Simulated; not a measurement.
# Stack of Bi2Te3 quintuple layer under bismuthene, shifted by a third of the diagonal in a perpendicular field

Wanted: the out-of-plane response of the stack of Bi2Te3 quintuple layer under bismuthene, shifted by a third of the diagonal. A positive field points along +c.

Calculated with an electronic-structure code; plane-wave DFT, PBE-D3(BJ), built-in PAW, in the first sound run; inputs show where later runs differ.

## (1) Set-up

The cell holds 7 atoms: 3 Te and 4 Bi. Cell: a = 4.390 Å, b = 4.390 Å, c = 30.090 Å, α = 90.0°, β = 90.0°, γ = 120.0°. Regions: layer 1: Bi2Te3 quintuple layer, 5 atoms (3 Te and 2 Bi); layer 2: bismuthene, 2 atoms (2 Bi). Vacuum lies along c.

## (2) Relaxation

The starting cell is a guess, so the in-plane lattice and the atoms are relaxed first, with the slab cut off from its images along the normal. The program lengthens the vector along the normal by itself, so c and the volume that it reports differ from the typed ones.

input.yaml

```yaml
crystal:
  lattice:
    - [4.39, 0.0, 0.0]
    - [-2.195, 3.8018515226, 0.0]
    - [0.0, 0.0, 30.09]
  atoms:
    - { symbol: Te, position: [0.3333333333, 0.6666666667, 0.2991026919] }
    - { symbol: Bi, position: [0.6666666667, 0.3333333333, 0.3539381854] }
    - { symbol: Te, position: [0.0, 0.0, 0.4187437687] }
    - { symbol: Bi, position: [0.3333333333, 0.6666666667, 0.4835493519] }
    - { symbol: Te, position: [0.6666666667, 0.3333333333, 0.5383848455] }
    - { symbol: Bi, position: [0.0, 0.0, 0.6430707876] }
    - { symbol: Bi, position: [0.6666666667, 0.3333333333, 0.7008973081] }
  periodic: [true, true, false]
kpoints:
  mp_grid: { grid: [12, 12, 1] }
hamiltonian:
  xc: pbe
  dispersion: d3bj
scf:
  occupations: { method: fermi_dirac, width: 0.05 }
  convergence: { dr2_threshold: 1.0e-09 }
relax:
  f_tol: 0.004
  max_steps: 90
  cell: {}
output:
  write_potential: true
  write_density: true
  volumetric_format: npy
```

Command:

```console
> dft run input.yaml --threads 8 --pin off --max-ram 12288MiB --backend cpu --events-out ev --progress --plain --runs-dir out
```

Numbers of over 12 decimals in the logs are rounded to 6 here.

What it wrote:

```text
Warning: crystal.periodic: the lattice vector that does not repeat stood 0.000° off the slab's normal, 30.090 Å along it as the deck builds it. The run solves the slab on a vector along the normal, 47.980 Å long, with every atom where it was (on the deck's vector they left 18.00 Å outside them, and the widest stretch free of ions among them is 3.15 Å). A fractional position that the run reports is one of the run's ce [...]
Warning: relax.cell: scf.convergence.dr2_threshold = 1e-9 eV is looser than the 1.43452000224e-10 eV advised for a relaxation that steers and ends on the stress (1e-10 eV for each atom of the cell: 7, times the square of relax.cell.stress_2d_tol = 0.05 N/m over 22.1 Å (the atoms' height at the walk's start and 5 Å past either face), 2.263e-2 GPa, over a crystal's default 0.05). What an SCF threshold leaves in a stress goes as its square root, and in the free energy as the threshold itself, and one threshold admits the most on a small cell: [figures from the program's tests cut] Set scf.convergence.dr2_threshold to 1.43452000224e-10 eV or tighter. [rest of the remark cut]
crystal.periodic: the lattice vector that does not repeat stood 0.000° off the slab's normal, 30.090 Å along it as the deck builds it. The run solves the slab on a vector along the normal, 47.980 Å long, with every atom where it was (on the deck's vector they left 18.00 Å outside them, and the widest stretch free of ions among them is 3.15 Å). A fractional position that the run reports is one of the run's cell, which [...]
Engine: dft, aarch64-unknown-linux-gnu
Pseudopotentials: kind: paw
Pseudopotential: Te, paw, valence charge 16, recommended cutoff 420 eV (normal), Te.paw
Pseudopotential: Bi, paw, valence charge 15, recommended cutoff 420 eV (normal), Bi.paw
Functional definition: PBE
  parameter kappa = 0.804
  parameter beta = 0.066725
  exchange = pbe_x(kappa = kappa, mu = beta*pi^2/3)
  correlation = pbe_c(beta = beta)
Crystal: 7 atoms, lattice volume = 800.792 Å³
Basis set: ecut = 420 eV, 15815 PW (Γ), exchange–correlation on 60×60×648 points (8 copies of the dense FFT grid, shifted against one another)
Bands: 65, of which v1, the nominal top of the filled ones, is band 54 counted from 1 (53 counted from 0)
Symmetry: 6 space group operations
Space group: P3m1 (ITA 156), of the structure as read, at distance tolerance 9.3e-5 Å
k-points: 19 of 144 (time reversal used)
Non-local potential: Te, projectors of the file, l = 0: 2, l = 1: 2, l = 2: 2, l = 3: 2
Non-local potential: Bi, projectors of the file, l = 0: 2, l = 1: 2, l = 2: 2, l = 3: 2
PAW form: soft (Blöchl's): semilocal exchange-correlation on the pseudo side does not see the compensation charge
PAW one-centre angular grid: Te, 590 points (default); XC on 64 Gauss nodes
PAW one-centre angular grid: Bi, 590 points (default); XC on 64 Gauss nodes
Initial density: superposition of atomic densities (neutral atoms: chi_scale 0, normalization atom), corrected by the library's trained network
Initial wavefunctions: pseudopotential atomic-orbital guess
Functional: x = pbe(κ = 0.804, μ = 0.219515), c = pbe(β = 0.066725)
SCF iter   1: F=—  HF=-70529.571121 eV  |F-HF|=—  |Δ(HF+E_count)|=         —  Δρ=9.11e-4  dr2=1.68e-1  ethr=1.77e-3  ⟨swp⟩=16.6  Hψ=7641  notcnv=0  defer=8
preconditioner: auto → Resta (q_TF=auto, 1.954 Å⁻¹)  ε∞=2.0  [insulator: Δε(μ)=0.271 eV  Ē_g=8.206 eV  σ=0.050 eV  W_gap=0.84  n_scr=118 (ndim 8)  ℏωp=8.1 eV  f_vac=0.670  D(μ)=0.07/eV (n_scr^D=0)  ε∞_Penn≈2.0  vacuum switching on, ρ_ref=4.9e-3 e/Å³]
SCF iter   2: F=—  HF=-70529.676361 eV  |F-HF|=—  |Δ(HF+E_count)|=   1.05e-1  Δρ=2.61e-3  dr2=3.65e0  ethr=1.55e-4  ⟨swp⟩=4.6  Hψ=2395  notcnv=0  defer=32
preconditioner: auto → LDOS  [metal: Δε(μ)=0.095 eV  Ē_g=8.226 eV  σ=0.050 eV  W_gap=0.42  n_scr=118 (ndim 8)  ℏωp=8.1 eV  f_vac=0.670  D(μ)=1.47/eV (n_scr^D=8)  β→1.0]
SCF iter   3: F=—  HF=-70529.576861 eV  |F-HF|=—  |Δ(HF+E_count)|=   9.95e-2  Δρ=1.15e-3  dr2=2.65e-1  ethr=1.55e-4  ⟨swp⟩=4.5  Hψ=1991  notcnv=0  defer=27
SCF iter   4: F=—  HF=-70529.566525 eV  |F-HF|=—  |Δ(HF+E_count)|=   1.03e-2  Δρ=6.98e-4  dr2=5.84e-2  ethr=1.55e-4  ⟨swp⟩=3.4  Hψ=1911  notcnv=0  defer=27
SCF iter   5: F=—  HF=-70529.561304 eV  |F-HF|=—  |Δ(HF+E_count)|=   5.22e-3  Δρ=1.56e-4  dr2=4.07e-3  ethr=5.41e-5  ⟨swp⟩=2.1  Hψ=1571  notcnv=0  defer=27
SCF iter   6: F=—  HF=-70529.561169 eV  |F-HF|=—  |Δ(HF+E_count)|=   1.35e-4  Δρ=7.84e-5  dr2=7.34e-4  ethr=3.76e-6  ⟨swp⟩=2.2  Hψ=1533  notcnv=0  defer=27
SCF iter   7: F=—  HF=-70529.561171 eV  |F-HF|=—  |Δ(HF+E_count)|=   1.62e-6  Δρ=5.74e-5  dr2=3.88e-4  ethr=6.79e-7  ⟨swp⟩=2.7  Hψ=1503  notcnv=0  defer=27
SCF iter   8: F=—  HF=-70529.561147 eV  |F-HF|=—  |Δ(HF+E_count)|=   2.44e-5  Δρ=2.70e-5  dr2=2.33e-5  ethr=3.60e-7  ⟨swp⟩=2.2  Hψ=1381  notcnv=0  defer=27
SCF iter   9: F=—  HF=-70529.561186 eV  |F-HF|=—  |Δ(HF+E_count)|=   3.93e-5  Δρ=1.36e-5  dr2=8.90e-6  ethr=2.16e-8  ⟨swp⟩=2.9  Hψ=2025  notcnv=0  defer=27
SCF iter  10: F=—  HF=-70529.561539 eV  |F-HF|=—  |Δ(HF+E_count)|=   3.53e-4  Δρ=4.86e-6  dr2=1.33e-6  ethr=8.24e-9  ⟨swp⟩=1.9  Hψ=1389  notcnv=0  defer=27
SCF iter  11: F=—  HF=-70529.561539 eV  |F-HF|=—  |Δ(HF+E_count)|=   1.79e-7  Δρ=2.10e-6  dr2=8.80e-8  ethr=1.23e-9  ⟨swp⟩=2.2  Hψ=1614  notcnv=0  defer=27
SCF iter  12: F=—  HF=-70529.561539 eV  |F-HF|=—  |Δ(HF+E_count)|=   5.47e-8  Δρ=8.24e-7  dr2=5.01e-9  ethr=8.15e-11  ⟨swp⟩=2.8  Hψ=2089  notcnv=0  defer=27
SCF iter  13: F=—  HF=-70529.561540 eV  |F-HF|=—  |Δ(HF+E_count)|=   1.43e-8  Δρ=2.42e-7  dr2=1.89e-9  ethr=4.64e-12  ⟨swp⟩=2.9  Hψ=2353  notcnv=0  defer=27
SCF iter  14: F=—  HF=-70529.561540 eV  |F-HF|=—  |Δ(HF+E_count)|=  4.95e-10  Δρ=1.42e-7  dr2=1.84e-9  ethr=1.00e-12  ⟨swp⟩=11.4  Hψ=8937  notcnv=0
SCF iter  15: F=-70529.561540 eV  HF=-70529.561540 eV  |F-HF|=1.31e-9  |Δ(HF+E_count)|=  2.91e-10  Δρ=6.40e-8  dr2=8.27e-11  ethr=1.00e-12  ⟨swp⟩=8.1  Hψ=7536  notcnv=0
SCF 1 converged in 15 iterations: F = -70529.561540 eV  dr2 = 8.27e-11
  greatest PAW one-centre occupation: 0.998 electrons in one spin orbital (limit 2), on the Te atom at site 4 (counted from 0), in its partial waves of l = 2
relax step   1: F+E_penalty+E_count = -70529.56153950 eV  Δ(F+E_penalty+E_count) = +0.000e0 eV  max|allowed force component| = 6.647e-1 eV/Å  Δτ_max = 0.0000 Å  P = +0.307 N/m  Ω = 800.792 Å³  fix = [c, alpha, beta]  reactions: c +0.000 N/m  (15 SCF iters, accepted)
Crystal: 7 atoms, lattice volume = 797.709 Å³
Basis set: ecut = 420 eV, 15719 PW (Γ), exchange–correlation on 60×60×648 points (8 copies of the dense FFT grid, shifted against one another)
[...]
SCF iter  12: F=—  HF=-70529.687769 eV  |F-HF|=—  |Δ(HF+E_count)|=   2.33e-9  Δρ=4.14e-7  dr2=3.50e-8  ethr=3.47e-11  ⟨swp⟩=2.2  Hψ=1451  notcnv=0  defer=5
SCF iter  13: F=—  HF=-70529.687769 eV  |F-HF|=—  |Δ(HF+E_count)|=  4.66e-10  Δρ=2.28e-7  dr2=1.07e-9  ethr=3.24e-11  ⟨swp⟩=1.5  Hψ=1298  notcnv=0  defer=5
SCF iter  14: F=-70529.687769 eV  HF=-70529.687769 eV  |F-HF|=2.76e-10  |Δ(HF+E_count)|=   1.05e-9  Δρ=1.22e-7  dr2=8.57e-10  ethr=1.00e-12  ⟨swp⟩=12.4  Hψ=9465  notcnv=0
SCF 3 converged in 14 iterations: F = -70529.687769 eV  dr2 = 8.57e-10
relax step   3: F+E_penalty+E_count = -70529.68776916 eV  Δ(F+E_penalty+E_count) = -2.813e-2 eV  max|allowed force component| = 9.550e-2 eV/Å  Δτ_max = 0.0745 Å  P = -0.597 N/m  Ω = 789.441 Å³  energy of the carried Pulay correction = +6.148e-4 eV  fix = [c, alpha, beta]  reactions: c -0.000 N/m  (14 SCF iters, accepted)
[...]
relax step   4: F+E_penalty+E_count = -70529.69338644 eV  Δ(F+E_penalty+E_count) = -5.617e-3 eV  max|allowed force component| = 3.235e-2 eV/Å  Δτ_max = 0.0584 Å  P = +0.209 N/m  Ω = 781.376 Å³  energy of the carried Pulay correction = +1.057e-3 eV  fix = [c, alpha, beta]  reactions: c +0.000 N/m  (15 SCF iters, accepted)
[...]
relax step   5: F+E_penalty+E_count = -70529.69375550 eV  Δ(F+E_penalty+E_count) = -3.691e-4 eV  max|allowed force component| = 1.324e-2 eV/Å  Δτ_max = 0.0062 Å  P = +0.042 N/m  Ω = 783.579 Å³  energy of the carried Pulay correction = +9.358e-4 eV  fix = [c, alpha, beta]  reactions: c +0.000 N/m  (10 SCF iters, accepted)
[...]
relax step   6: F+E_penalty+E_count = -70529.69376326 eV  Δ(F+E_penalty+E_count) = -7.756e-6 eV  max|allowed force component| = 1.566e-3 eV/Å  Δτ_max = 0.0051 Å  P = +0.004 N/m  Ω = 784.257 Å³  energy of the carried Pulay correction = +8.985e-4 eV  fix = [c, alpha, beta]  reactions: c +0.000 N/m  (8 SCF iters, accepted)
Initial wavefunctions: pseudopotential atomic-orbital guess (no wavefunctions were taken with the density)
iter 1 solved again at ethr=3.38e-6 eV; its pass at ethr=3.10e-3 eV (dr2=3.65e-3 eV) is discarded
SCF iter   1: F=—  HF=-70529.692473 eV  |F-HF|=—  |Δ(HF+E_count)|=         —  Δρ=1.48e-5  dr2=3.76e-7  ethr=3.38e-6  ⟨swp⟩=4.2  Hψ=10977  notcnv=0
eigensolver tolerance schedule: the retry pair's looser diagonalisation over-reported the residual by 9699.50 of it (diagonalisation noise at an unbounded share of the residual, at the tolerance the schedule requests for it); recorded, not acted on — ethr = c·dr2/N_el stays at c = 1.0e-1
SCF iter   2: F=—  HF=-70529.692860 eV  |F-HF|=—  |Δ(HF+E_count)|=   3.87e-4  Δρ=5.38e-6  dr2=5.05e-7  ethr=3.48e-10  ⟨swp⟩=6.4  Hψ=5069  notcnv=0
SCF iter   3: F=—  HF=-70529.692860 eV  |F-HF|=—  |Δ(HF+E_count)|=   1.26e-8  Δρ=3.73e-6  dr2=1.54e-6  ethr=3.48e-10  ⟨swp⟩=2.1  Hψ=2268  notcnv=0  recentre
SCF iter   4: F=—  HF=-70529.692860 eV  |F-HF|=—  |Δ(HF+E_count)|=   9.05e-8  Δρ=2.56e-6  dr2=4.00e-7  ethr=3.48e-10  ⟨swp⟩=3.0  Hψ=2337  notcnv=0
SCF iter   5: F=—  HF=-70529.692860 eV  |F-HF|=—  |Δ(HF+E_count)|=   3.03e-8  Δρ=9.67e-7  dr2=2.48e-8  ethr=3.48e-10  ⟨swp⟩=1.6  Hψ=1350  notcnv=0
SCF iter   6: F=—  HF=-70529.692860 eV  |F-HF|=—  |Δ(HF+E_count)|=   1.44e-9  Δρ=4.16e-7  dr2=1.53e-8  ethr=2.30e-11  ⟨swp⟩=3.0  Hψ=1809  notcnv=0
SCF iter   7: F=-70529.692860 eV  HF=-70529.692860 eV  |F-HF|=5.53e-10  |Δ(HF+E_count)|=  6.98e-10  Δρ=9.99e-8  dr2=1.24e-10  ethr=1.00e-12  ⟨swp⟩=16.2  Hψ=11388  notcnv=0
SCF 7 converged in 7 iterations: F = -70529.692860 eV  dr2 = 1.24e-10
relax step   7: F+E_penalty+E_count = -70529.69285957 eV  Δ(F+E_penalty+E_count) = +9.037e-4 eV  max|allowed force component| = 1.613e-3 eV/Å  Δτ_max = 0.0000 Å  P = +0.004 N/m  Ω = 784.257 Å³  fix = [c, alpha, beta]  reactions: c +0.000 N/m  stress off target by 3.89e-3 N/m on what of the cell is left free  SCF on the basis re-selected at this cell (its energy is not comparable with the rows above)  (7 SCF iters)
basis re-selected at this cell: Δ(F+E_penalty+E_count) = +9.037e-4 eV, ΔP = +0.000 N/m vs the last step (what re-selecting the basis moved, of the pressure what is left beyond the Pulay correction that the steps carried, after the strain that the cell walked since its last selection, with what the two solves' SCF thresholds leave and, on support functions, any second-order correction that the steps lacked; it is no m [...]
WARN: The output density's exchange-correlation potential varies sharply where the density is thin. Do not read a vacuum level from v_tot or v_xc, or from such a field of the output density. On a cell that repeats whose density bears no net charge and no dipole along the vacuum's axis use v_es (v_loc + v_h of the components); under efield.dipole_correction with no amplitude use v_es + v_field, which holds any externa [...]
SCF converged after 7 iterations
Free energy (F): -70529.692860 eV
Harris-Foulkes:  -70529.692860 eV  (|F-HF|=5.53e-10)
Internal energy: -70529.691995 eV  (E = F + TS)
E sigma→0 (E₀):  -70529.692427 eV
Entropy (-TS):   -0.000864 eV (-0.123 meV/atom)
Fermi energy:    -4.241853 eV
--- Per-component energies (eV) ---
  E_band       = -2708.489109
  E_kinetic    = 1749.054599
  E_local      = -479603.899920  (includes V_loc(G=0)·N_el)
  E_nonlocal   = 1310.433658
  E_hartree    = 238504.447013
  E_xc         = -978.160889
  E_vxc        = -889.142747  (∫ρ·V_xc dr)
  E_paw        = -56639.049663  (= ΣΔE_a)
  E_vpaw       = -2283.827587  (= ΣTr[D̂ρ^β])
  E_aug_tail   = -0.002299  (compensation charges beyond the density's cutoff)
  E_ewald      = 225130.136201
  E_disp       = -2.650696  (pairwise vdW)
  E_smearing   = -0.000864  (= −TS)
  E_closure    = 0.000000  (closes the sum)
  Σ components = -70529.692860   (vs F -70529.692860, Δ=0.00e0)
--- Forces (eV/Å), atoms counted from 1 ---
  atom   1  Te     0.00000000     0.00000000    -0.00015642
  atom   2  Bi     0.00000000    -0.00000000     0.00116253
  atom   3  Te     0.00000000    -0.00000000    -0.00071029
  atom   4  Bi    -0.00000000     0.00000000     0.00060112
  atom   5  Te    -0.00000000    -0.00000000    -0.00050883
  atom   6  Bi     0.00000000    -0.00000000    -0.00161296
  atom   7  Bi    -0.00000000     0.00000000     0.00122514
  max |Σ_I F_I| component: 2.90e-7 eV/Å
--- 2D stress c σ (N/m, compression-positive) ---
        0.003889       0.000000      -0.000000
        0.000000       0.003889       0.000000
       -0.000000       0.000000       0.000000
  P = ½ c Tr σ = 0.0039 N/m
--- Band table (eV; the first three rows and the last of 19) ---
  k-point 0: bands = [... 50 lower, -5.5564, -4.7084, -4.4400, -4.4400, -4.1513, -3.6281, -3.6281, -3.0254, ... 7 higher]
  k-point 1: bands = [... 50 lower, -5.3746, -5.0983, -4.5706, -4.4499, -3.8666, -3.5346, -3.5281, -2.9988, ... 7 higher]
  k-point 2: bands = [... 50 lower, -5.5496, -5.2646, -4.8723, -4.7018, -3.6581, -3.3413, -3.3124, -2.6959, ... 7 higher]
  k-point 18: bands = [... 50 lower, -6.4133, -5.9553, -5.7830, -5.4669, -3.3697, -3.2924, -2.7722, -2.3330, ... 7 higher]
  the weakly bound empty levels are not read free of the cell's end (no_gap_told)
--- Relaxed structure (6 steps of the walk, 6 accepted, 1 SCFs on fresh bases) ---
  F+E_penalty+E_count = -70529.69285957 eV   max|allowed force component| = 1.613e-3 eV/Å   (the final SCF, on the basis selected at the relaxed cell)
  cell:  # Å, volume = 784.2572 Å³
    - [4.344440, 0.0, 0]
    - [-2.172220, 3.762396, 0]
    - [0, 0, 47.980000002916]
  atoms:
    - { symbol: Te, position: [0.333333, 0.666667, 0.184996] }
    - { symbol: Bi, position: [0.666667, 0.333333, 0.221309] }
    - { symbol: Te, position: [-2.2685798631814243e-17, 6.942697399353624e-17, 0.264106] }
    - { symbol: Bi, position: [0.333333, 0.666667, 0.306600] }
    - { symbol: Te, position: [0.666667, 0.333333, 0.343366] }
    - { symbol: Bi, position: [-2.3868745352778897e-17, 6.706108055160693e-17, 0.399724] }
    - { symbol: Bi, position: [0.666667, 0.333333, 0.435797] }
```

Run time: 3.9 min. Hardware: 8 threads of Arm Neoverse N1, shared host; peak memory 2.5 GiB.

The steps of the relaxation:

```tsv
step	energy less that of the first step (eV)	largest force component (eV/Å)	volume (Å³)
1	0.0000	0.6647	800.79
2	-0.0981	0.3234	797.71
3	-0.1262	0.0955	789.44
4	-0.1318	0.0324	781.38
5	-0.1322	0.0132	783.58
6	-0.1322	0.0016	784.26
7*	-0.1313	0.0016	784.26
```

Relaxation steps marked * repeat the geometry before them on a plane-wave basis chosen anew for their cell, so energy and pressure can jump there.

The run keeps the 6 symmetry operations that it works with, so distortions that break them were not tested.

```tsv
cell as run	before	after	change
a (Å)	4.390	4.344	-1.0 %
b (Å)	4.390	4.344	-1.0 %
```

The atoms that moved most (Å, along periodic axes as changes of fractional coordinates times the final cell, across vacuum about the mean position):

```tsv
atom	dx	dy	dz	length
Te5	0.000	0.000	0.275	0.275
Bi7	0.000	0.000	-0.180	0.180
Bi6	0.000	0.000	-0.171	0.171
Bi4	0.000	0.000	0.161	0.161
Te1	0.000	0.000	-0.124	0.124
Te3	0.000	0.000	0.072	0.072
Bi2	0.000	0.000	-0.032	0.032
```

This step gave:

* energy at zero smearing: -70529.6924 eV

The lattice constant a goes from 4.390 to 4.344 Å.

(Continued in part 2 of 3.)

[Logs are printed without paths, hosts, clocks, repeated set-up lines and the standing remarks that a program may print on its own settings, such as how far it seeks lower states.]

[Hosts, paths, dates, database ids (printed as entryN), source tags and the programs' standing remarks are cut or masked in the printed files.]

[Maps of the electrostatic potential energy from the program leave out the sawtooth potential of an applied field or a dipole correction, so their vacuum need not be flat; planar profiles and work functions include it.]
